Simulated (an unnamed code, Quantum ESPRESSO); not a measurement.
# STM maps of black arsenene, 1 layer, part 3 of 4

Wanted: constant-height and constant-current maps of black arsenene, 1 layer.

Quantum ESPRESSO 7.5; plane-wave DFT, PBE, GBRV ultrasoft pseudopotentials; geometry and cross-check by the unnamed code with PAW datasets.

So far. Step 2 (Relaxation with the unnamed code): The relaxation lowers the energy by 87 meV an atom. Step 4 (Electrostatic potential): The vacuum is flat to 0.1 meV/Å, so its level is well defined. Inside the slab the curve depends on the local part of the pseudopotentials; only the vacuum level has a meaning of its own.

**6. States from -1 to 0 eV**

Level of this step: Tersoff-Hamann image from the integrated local DOS; plane-wave DFT, PBE, GBRV ultrasoft pseudopotentials (Quantum ESPRESSO).

plot_num = 10 sums |ψ|² between emin and emax. In the Tersoff-Hamann picture the current is taken as proportional to this sum, best at low bias; filled states show at negative sample bias.

Contents of ildos0.in:

```
&inputpp
  prefix = 'nscf'
  outdir = './out'
  filplot = 'ildos0.dat'
  plot_num = 10
  emin = -2.106
  emax = -1.106
/
```

The run is started by

```sh
$ OMP_NUM_THREADS=1 mpirun -n 4 pp.x -in ildos0.in > ildos0.out
```

What it wrote:

```text
[banner, memory and clock lines left out]
Program POST-PROC v.7.5 starts

          URL

     ./out/nscf.save/

     IMPORTANT: XC functional enforced from input :
     Exchange-correlation= PBE
                           (   1   4   3   4   0   0   0)
     Any further DFT definition will be discarded
     Please, verify this is what you really want

     negative rho (up, down):  4.092E-04 0.000E+00

     Calling punch_plot, plot_num =  10
     Writing data to file  ildos0.dat
     Message from routine chdens:
     namelist plot not found or invalid, exiting
```

This step gave:

- corrugation, -1 to 0 eV, current set at 2.5 Å: 1.059 Å
- corrugation, -1 to 0 eV, current set at 3.5 Å: 0.7422 Å
- decay constant κ of the states from -1 to 0 eV (the density falls as exp(−2κz)): 1.310 Å⁻¹

Window -1 to 0 eV. Table of planar mean of the window's density by height over the top atom:

```
height over the top atom (Å)  planar mean of the window's density (e/Å³)
                        1.50                                     0.00140
                        1.70                                      8.1e-4
                        1.90                                      4.7e-4
                        2.10                                      2.7e-4
                        2.30                                      1.5e-4
                        2.50                                      9.0e-5
                        2.70                                      5.2e-5
                        2.90                                      3.1e-5
                        3.10                                      1.8e-5
                        3.30                                      1.1e-5
                        3.50                                      6.4e-6
                        3.70                                      3.8e-6
                        3.90                                      2.3e-6
                        4.10                                      1.4e-6
                        4.30                                      8.2e-7
                        4.50                                      5.0e-7
                        4.70                                      3.1e-7
                        4.90                                      1.9e-7
```

Density over a1 and a2. Window -1 to 0 eV about the Fermi level; constant height, 2.5 Å over the top atom.

Ten even steps from '_' (0.20 × 1e-4 e/Å³) to '@' (2.33 × 1e-4 e/Å³), each cell a mean:
```
@@%%##**==--..______________................::--==**##%%@@@@
%%%%**++==::..______________................::--==++##%%@@@@
####**==--::..__________......::::::........::::==++**####%%
****++==::..__________....::::::::::::::::::::::--==++******
++==----::..________....::::----------::::::::::::--====++++
==--::::..__________..::----==++++====----::::::::::----====
--::::..__________..::::==++++******++==----::::::::::::----
::......__________..::--++**########**++==--::::......::::::
....____________....--==++##%%%%%%%%##**++==::::............
....____________..::--==**##%%@@@@@@%%##++==--::............
..______________..::--++**%%@@@@@@@@%%##++==--::............
..______________..::--==**##@@@@@@@@%%##++==--::............
....____________....--==**##%%@@@@%%##**++==--::............
......____________..::--++**####%%##**++==--::::........::::
::::....__________..::--==++********++++==--::::..::::::::::
----::::..__________..::--==++++++++====--::::::::::--------
====--::....________....::----======----::::::::::--======++
**++==--::..__________....::::------::::::::::::--==++++****
##**++==--::..__________....::::::::::......::::--==****####
%%##**++--::..____________..................::--==++**##%%%%
@@%%##**==--..______________................::--==**##%%@@@@
@@%%##**==--..________________..............::--++**##%%@@@@
```
Columns: a1 from 0 to 0.978; rows upwards: a2 from 0 to 0.969.

Tip height over the top atom over a1 and a2. Window -1 to 0 eV about the Fermi level; constant current, set by the mean density at 2.5 Å.

Ten even steps from '0' (1.76 Å) to '9' (2.80 Å), each cell a mean:
```
999876542000123333333567889999
999876542001234444434567889999
998876431112445555544556788999
888765421124556666655556778899
887654321245667777766556677888
776653212356678888776655667777
665542113456788888887665556666
554421123567889999887765445555
443210124567899999988765444445
332100124578899999998765433334
332100134678899999998876432233
332100124678899999998765433333
443210124577899999998765433444
554321124567889999988765444555
665432113467788998887765555666
776543212356778888877655566777
877654322245677777766555677788
888765321234566666665556778888
998876431123455555554556788999
998876532112344454444567789999
999876542000233433333567889999
999877542000123333223567889999
```
Columns: a1 from 0 to 0.978; rows upwards: a2 from 0 to 0.969.

Density over a1 and a2. Window -1 to 0 eV about the Fermi level; constant height, 3.5 Å over the top atom.

Ten even steps from '0' (0.16 × 1e-5 e/Å³) to '9' (1.15 × 1e-5 e/Å³), each cell a mean:
```
987543111011122334444456789999
887543110011122344445556788899
876532110011233444555456778888
765432100011233455555556677777
654321100122334555555555666776
543321101122346666666655566655
433211001123456777776655555555
443211011123567888887655555544
332111001234577899888765554444
322110011234678999888765444433
322110001235678999987766544333
321110011234678999988765444433
322111001234678899888765544444
433211011123567888887665555544
433211001123556777776655555555
543321001122446667766656565655
654321100112345556665555666666
665422100112233455555556667777
876532110012234444555556778888
876532110011123344445456788899
987543111011122344444556788899
986642210011122333444566778999
```
Columns: a1 from 0 to 0.978; rows upwards: a2 from 0 to 0.969.

Tip height over the top atom over a1 and a2. Window -1 to 0 eV about the Fermi level; constant current, set by the mean density at 3.5 Å.

Values in Å, 12 rows by 16 columns, each cell a mean:
```
3.65 3.57 3.46 3.29 3.11 3.08 3.21 3.34 3.42 3.46 3.49 3.53 3.59 3.64 3.68 3.68
3.61 3.54 3.41 3.24 3.11 3.15 3.28 3.39 3.47 3.51 3.53 3.54 3.57 3.62 3.65 3.65
3.56 3.47 3.35 3.19 3.12 3.23 3.38 3.48 3.54 3.57 3.56 3.57 3.56 3.58 3.60 3.60
3.46 3.38 3.26 3.13 3.15 3.32 3.47 3.56 3.61 3.63 3.60 3.58 3.57 3.55 3.54 3.53
3.40 3.29 3.16 3.09 3.20 3.38 3.52 3.61 3.66 3.66 3.65 3.59 3.54 3.52 3.50 3.48
3.37 3.24 3.10 3.07 3.22 3.42 3.54 3.63 3.68 3.69 3.66 3.61 3.55 3.51 3.47 3.42
3.37 3.25 3.11 3.08 3.22 3.41 3.54 3.62 3.68 3.68 3.66 3.60 3.55 3.49 3.48 3.44
3.42 3.32 3.20 3.10 3.18 3.36 3.51 3.59 3.64 3.65 3.63 3.58 3.55 3.54 3.52 3.50
3.50 3.41 3.29 3.15 3.14 3.30 3.44 3.53 3.58 3.61 3.58 3.57 3.56 3.56 3.56 3.56
3.58 3.50 3.38 3.21 3.12 3.20 3.34 3.44 3.51 3.55 3.54 3.56 3.57 3.60 3.63 3.62
3.63 3.56 3.43 3.27 3.10 3.12 3.24 3.37 3.45 3.49 3.52 3.53 3.58 3.63 3.66 3.66
3.65 3.58 3.47 3.31 3.13 3.07 3.19 3.33 3.41 3.45 3.50 3.54 3.59 3.65 3.68 3.69
```
Columns: a1 from 0 to 0.978; rows upwards: a2 from 0 to 0.969.

Density of the states in the window in the ca plane at fractional y = 0.500, with atoms of As within 0.2 Å of it.

Values in units of 1e-2 Å⁻³, 6 rows by 16 columns, each cell a mean:
```
0.0 0.0 0.0 0.0 0.0 0.0 0.0 0.0 0.3 0.2 0.0 0.0 0.0 0.0 0.0 0.0
0.0 0.0 0.0 0.0 0.0 0.1 0.5 0.5 0.9 0.8 0.2 0.0 0.0 0.0 0.0 0.0
0.0 0.0 0.0 0.0 0.0 0.3 2.1 1.5 1.3 2.2 0.6 0.0 0.0 0.0 0.0 0.0
0.0 0.0 0.0 0.0 0.0 0.3 1.6 1.4 1.4 1.9 0.4 0.0 0.0 0.0 0.0 0.0
0.0 0.0 0.0 0.0 0.0 0.1 0.5 0.8 0.3 0.3 0.1 0.0 0.0 0.0 0.0 0.0
0.0 0.0 0.0 0.0 0.0 0.0 0.1 0.2 0.0 0.0 0.0 0.0 0.0 0.0 0.0 0.0
```
Columns run along c (18.5 Å), rows up along a (4.8 Å). Atoms in or near the plane, at fractional coordinates: As at (0.44, 0.43), As at (0.56, 0.57).

**7. States from 0 to 1 eV**

Contents of ildos1.in:

```
&inputpp
  prefix = 'nscf'
  outdir = './out'
  filplot = 'ildos1.dat'
  plot_num = 10
  emin = -1.106
  emax = -0.106
/
```

The run is started by

```sh
$ OMP_NUM_THREADS=1 mpirun -n 4 pp.x -in ildos1.in > ildos1.out
```

Read from the output:

```
corrugation, 0 to 1 eV, current set at 2.5 Å                                   : 0.4928 Å
corrugation, 0 to 1 eV, current set at 3.5 Å                                   : 0.2463 Å
decay constant κ of the states from 0 to 1 eV (the density falls as exp(−2κz)) : 0.9049 Å⁻¹
```

Window 0 to 1 eV. Planar mean of the window's density against height over the top atom:

```
height over the top atom (Å)  planar mean of the window's density (e/Å³)
                        1.50                                     0.00409
                        1.70                                     0.00307
                        1.90                                     0.00227
                        2.10                                     0.00166
                        2.30                                     0.00121
                        2.50                                      8.7e-4
                        2.70                                      6.2e-4
                        2.90                                      4.4e-4
                        3.10                                      3.1e-4
                        3.30                                      2.1e-4
                        3.50                                      1.5e-4
                        3.70                                      1.0e-4
                        3.90                                      6.9e-5
                        4.10                                      4.7e-5
                        4.30                                      3.2e-5
                        4.50                                      2.2e-5
                        4.70                                      1.5e-5
                        4.90                                      1.0e-5
```

Density over a1 and a2. Window 0 to 1 eV about the Fermi level; constant height, 2.5 Å over the top atom.

Values in units of 1e-3 e/Å³, 12 rows by 16 columns, each cell a mean:
```
0.9 0.7 0.6 0.6 0.6 0.6 0.6 0.7 0.8 0.9 1.1 1.2 1.2 1.2 1.1 1.0
0.8 0.7 0.6 0.6 0.6 0.6 0.7 0.7 0.8 1.0 1.1 1.2 1.2 1.2 1.1 1.0
0.8 0.7 0.6 0.6 0.6 0.6 0.7 0.8 0.9 1.0 1.1 1.2 1.2 1.2 1.1 1.0
0.8 0.7 0.6 0.6 0.6 0.6 0.7 0.8 0.9 1.0 1.1 1.2 1.2 1.1 1.0 0.9
0.8 0.7 0.6 0.6 0.6 0.6 0.7 0.8 0.9 1.1 1.2 1.2 1.2 1.1 1.0 0.9
0.8 0.7 0.6 0.6 0.6 0.6 0.7 0.8 1.0 1.1 1.2 1.2 1.2 1.1 1.0 0.9
0.8 0.7 0.6 0.6 0.6 0.6 0.7 0.8 1.0 1.1 1.2 1.2 1.2 1.1 1.0 0.9
0.8 0.7 0.6 0.6 0.6 0.6 0.7 0.8 0.9 1.1 1.2 1.2 1.2 1.1 1.0 0.9
0.8 0.7 0.6 0.6 0.6 0.6 0.7 0.8 0.9 1.0 1.1 1.2 1.2 1.1 1.0 0.9
0.8 0.7 0.6 0.6 0.6 0.6 0.7 0.8 0.9 1.0 1.1 1.2 1.2 1.2 1.1 1.0
0.9 0.7 0.6 0.6 0.6 0.6 0.6 0.7 0.8 1.0 1.1 1.2 1.2 1.2 1.1 1.0
0.9 0.7 0.6 0.6 0.6 0.6 0.6 0.7 0.8 0.9 1.1 1.2 1.2 1.2 1.1 1.0
```
Columns: a1 from 0 to 0.978; rows upwards: a2 from 0 to 0.969.

Tip height over the top atom over a1 and a2. Window 0 to 1 eV about the Fermi level; constant current, set by the mean density at 2.5 Å.

Values in Å, 12 rows by 16 columns, each cell a mean:
```
2.50 2.39 2.29 2.22 2.20 2.22 2.29 2.38 2.47 2.55 2.62 2.66 2.68 2.68 2.64 2.58
2.48 2.39 2.29 2.22 2.20 2.23 2.31 2.40 2.48 2.56 2.62 2.66 2.68 2.67 2.63 2.57
2.47 2.37 2.28 2.22 2.20 2.24 2.32 2.42 2.51 2.58 2.64 2.67 2.67 2.66 2.62 2.55
2.44 2.35 2.26 2.21 2.21 2.26 2.34 2.44 2.53 2.60 2.65 2.67 2.67 2.65 2.60 2.53
2.42 2.33 2.25 2.20 2.21 2.26 2.35 2.46 2.55 2.62 2.66 2.68 2.67 2.64 2.58 2.51
2.41 2.32 2.24 2.20 2.21 2.26 2.36 2.46 2.56 2.63 2.67 2.68 2.67 2.63 2.57 2.50
2.41 2.32 2.24 2.20 2.21 2.26 2.36 2.46 2.55 2.62 2.67 2.68 2.67 2.63 2.58 2.50
2.43 2.34 2.25 2.21 2.21 2.26 2.35 2.45 2.54 2.61 2.66 2.68 2.67 2.64 2.59 2.52
2.45 2.36 2.27 2.21 2.20 2.25 2.34 2.43 2.52 2.60 2.65 2.67 2.67 2.65 2.60 2.54
2.47 2.38 2.28 2.22 2.20 2.24 2.32 2.41 2.50 2.57 2.63 2.66 2.67 2.66 2.62 2.56
2.49 2.39 2.29 2.22 2.20 2.23 2.30 2.39 2.48 2.56 2.62 2.66 2.68 2.67 2.64 2.58
2.50 2.39 2.29 2.22 2.20 2.22 2.29 2.37 2.46 2.55 2.61 2.66 2.68 2.68 2.64 2.59
```
Columns: a1 from 0 to 0.978; rows upwards: a2 from 0 to 0.969.

Density over a1 and a2. Window 0 to 1 eV about the Fermi level; constant height, 3.5 Å over the top atom.

Ten even steps from '_' (1.16 × 1e-4 e/Å³) to '@' (1.81 × 1e-4 e/Å³), each cell a mean:
```
++==--::..____________....::--==++**##%%%%@@@@@@@@@@%%%%##**
++==::::..____________....::--==++**##%%%%@@@@@@@@@@%%%%##**
==--::::..____________....::--==++**##%%@@@@@@@@@@@@%%%%****
==--::::..____________....::--==++**##%%@@@@@@@@@@@@%%##****
==--::....____________..::::--==++**##%%@@@@@@@@@@@@%%##**++
==--::....____________..::::--==****##%%@@@@@@@@@@@@%%##**++
==--::..______________..::--==++**##%%%%@@@@@@@@@@%%%%##**++
==--::..____________....::--==++**##%%%%@@@@@@@@@@%%%%##**++
----::..____________....::--==++**##%%@@@@@@@@@@@@%%####**++
----::..____________....::--==++**##%%@@@@@@@@@@@@%%####++==
----::..____________....::--==++**##%%@@@@@@@@@@@@%%####++++
--::::..____________....::--==++**##%%@@@@@@@@@@@@%%####++==
----::..____________....::--==++**##%%@@@@@@@@@@@@%%####++++
==--::..____________....::--==++**##%%%%@@@@@@@@@@%%%%##**++
==--::..____________....::--==++**##%%%%@@@@@@@@@@%%%%##**++
==--::....____________..::::====****%%%%@@@@@@@@@@@@%%##**++
==--::....____________..::::--==++**##%%@@@@@@@@@@@@%%##**++
==--::::..____________..::::--==++**##%%@@@@@@@@@@@@%%##**++
==--::::..____________....::--==++**##%%@@@@@@@@@@@@%%##****
++==::::..____________....::--==++**##%%%%@@@@@@@@@@%%%%##**
++==--::..____________....::--==++**##%%%%@@@@@@@@@@%%%%##**
++==--::..______________..::--==++**##%%%%@@@@@@@@@@%%%%##**
```
Columns: a1 from 0 to 0.978; rows upwards: a2 from 0 to 0.969.

Tip height over the top atom over a1 and a2. Window 0 to 1 eV about the Fermi level; constant current, set by the mean density at 3.5 Å.

Values in Å, 12 rows by 16 columns, each cell a mean:
```
3.49 3.45 3.40 3.37 3.36 3.37 3.41 3.45 3.50 3.54 3.57 3.60 3.60 3.59 3.57 3.54
3.49 3.44 3.40 3.37 3.36 3.38 3.41 3.46 3.50 3.54 3.57 3.59 3.60 3.59 3.57 3.53
3.48 3.44 3.40 3.37 3.36 3.38 3.42 3.46 3.51 3.55 3.58 3.60 3.60 3.59 3.56 3.53
3.48 3.43 3.39 3.37 3.37 3.39 3.42 3.47 3.52 3.55 3.58 3.60 3.60 3.59 3.56 3.52
3.47 3.42 3.39 3.37 3.37 3.39 3.43 3.48 3.52 3.56 3.59 3.60 3.60 3.58 3.55 3.52
3.47 3.42 3.38 3.37 3.37 3.39 3.43 3.48 3.52 3.56 3.59 3.60 3.60 3.58 3.55 3.51
3.47 3.42 3.38 3.37 3.37 3.39 3.43 3.48 3.52 3.56 3.59 3.60 3.60 3.58 3.55 3.51
3.47 3.43 3.39 3.36 3.37 3.39 3.43 3.47 3.52 3.56 3.59 3.60 3.60 3.58 3.56 3.52
3.48 3.43 3.39 3.37 3.36 3.39 3.42 3.47 3.51 3.55 3.58 3.60 3.60 3.59 3.56 3.52
3.49 3.44 3.40 3.37 3.36 3.38 3.42 3.46 3.51 3.55 3.58 3.59 3.60 3.59 3.57 3.53
3.49 3.44 3.40 3.37 3.36 3.38 3.41 3.45 3.50 3.54 3.57 3.59 3.60 3.59 3.57 3.54
3.50 3.45 3.40 3.37 3.36 3.37 3.41 3.45 3.50 3.54 3.57 3.60 3.60 3.59 3.57 3.54
```
Columns: a1 from 0 to 0.978; rows upwards: a2 from 0 to 0.969.

**8. Image for the window -0.3 to 0 eV**

Contents of ildos2.in:

```
&inputpp
  prefix = 'nscf'
  outdir = './out'
  filplot = 'ildos2.dat'
  plot_num = 10
  emin = -1.406
  emax = -1.106
/
```

The run is started by

```sh
$ OMP_NUM_THREADS=1 mpirun -n 4 pp.x -in ildos2.in > ildos2.out
```

Window -0.3 to 0 eV. The planar mean of the window's density stays at 0 e/Å³ for height over the top atom from 1.5 to 4.9 Å.

The density is 0 e/Å³ all over the map of a1 and a2.

**9. Image for the window 0 to 2.2 eV**

Contents of ildos3.in:

```
&inputpp
  prefix = 'nscf'
  outdir = './out'
  filplot = 'ildos3.dat'
  plot_num = 10
  emin = -1.106
  emax = 1.094
/
```

The run is started by

```sh
$ OMP_NUM_THREADS=1 mpirun -n 4 pp.x -in ildos3.in > ildos3.out
```

Numbers from this step:

* corrugation, 0 to 2.2 eV, current set at 2.5 Å: 0.5050 Å
* corrugation, 0 to 2.2 eV, current set at 3.5 Å: 0.2418 Å
* decay constant κ of the states from 0 to 2.2 eV (the density falls as exp(−2κz)): 0.9018 Å⁻¹

Window 0 to 2.2 eV. Planar mean of the window's density against height over the top atom:

```
height over the top atom (Å)  planar mean of the window's density (e/Å³)
                        1.50                                      0.0178
                        1.70                                      0.0131
                        1.90                                     0.00962
                        2.10                                     0.00699
                        2.30                                     0.00504
                        2.50                                     0.00361
                        2.70                                     0.00257
                        2.90                                     0.00182
                        3.10                                     0.00127
                        3.30                                      8.9e-4
                        3.50                                      6.2e-4
                        3.70                                      4.2e-4
                        3.90                                      2.9e-4
                        4.10                                      2.0e-4
                        4.30                                      1.4e-4
                        4.50                                      9.2e-5
                        4.70                                      6.3e-5
                        4.90                                      4.3e-5
```

Tip height over the top atom over a1 and a2. Window 0 to 2.2 eV about the Fermi level; constant current, set by the mean density at 2.5 Å.

Ten even steps from '0' (2.18 Å) to '9' (2.69 Å), each cell a mean:
```
765432100000123456778999999998
765432100000123456778999999988
765432100001234456788999999988
654321100011234567788999999887
654321000012345567889999998877
543321000112345677889999988876
543211000123456678899999988766
432210000123456788999999887765
432100000123456788999999887765
332100000123457789999999887655
331100000123567789999999887654
332100000123557789999999887655
432100000123456789999999887665
432110000123456788999999887765
543210000123456778899999988766
543211000112345678889999988776
654321000012345667889999998877
654321100011234567788999999887
765422100001234566788999999987
765432100001123456778999999988
765432100000123456778999999988
765432100000123456778999999998
```
Columns: a1 from 0 to 0.978; rows upwards: a2 from 0 to 0.969.

[end of part 3 of 4]

[Logs are printed without paths, hosts, clocks, repeated set-up lines and the standing remarks that a program may print on its own settings, such as how far it seeks lower states.]

[Hosts, paths, dates, database ids (printed as entryN), source tags and the programs' standing remarks are cut or masked in the printed files.]

[Maps of the electrostatic potential energy from the unnamed code leave out the sawtooth potential of an applied field or a dipole correction, so their vacuum need not be flat; planar profiles and work functions include it.]
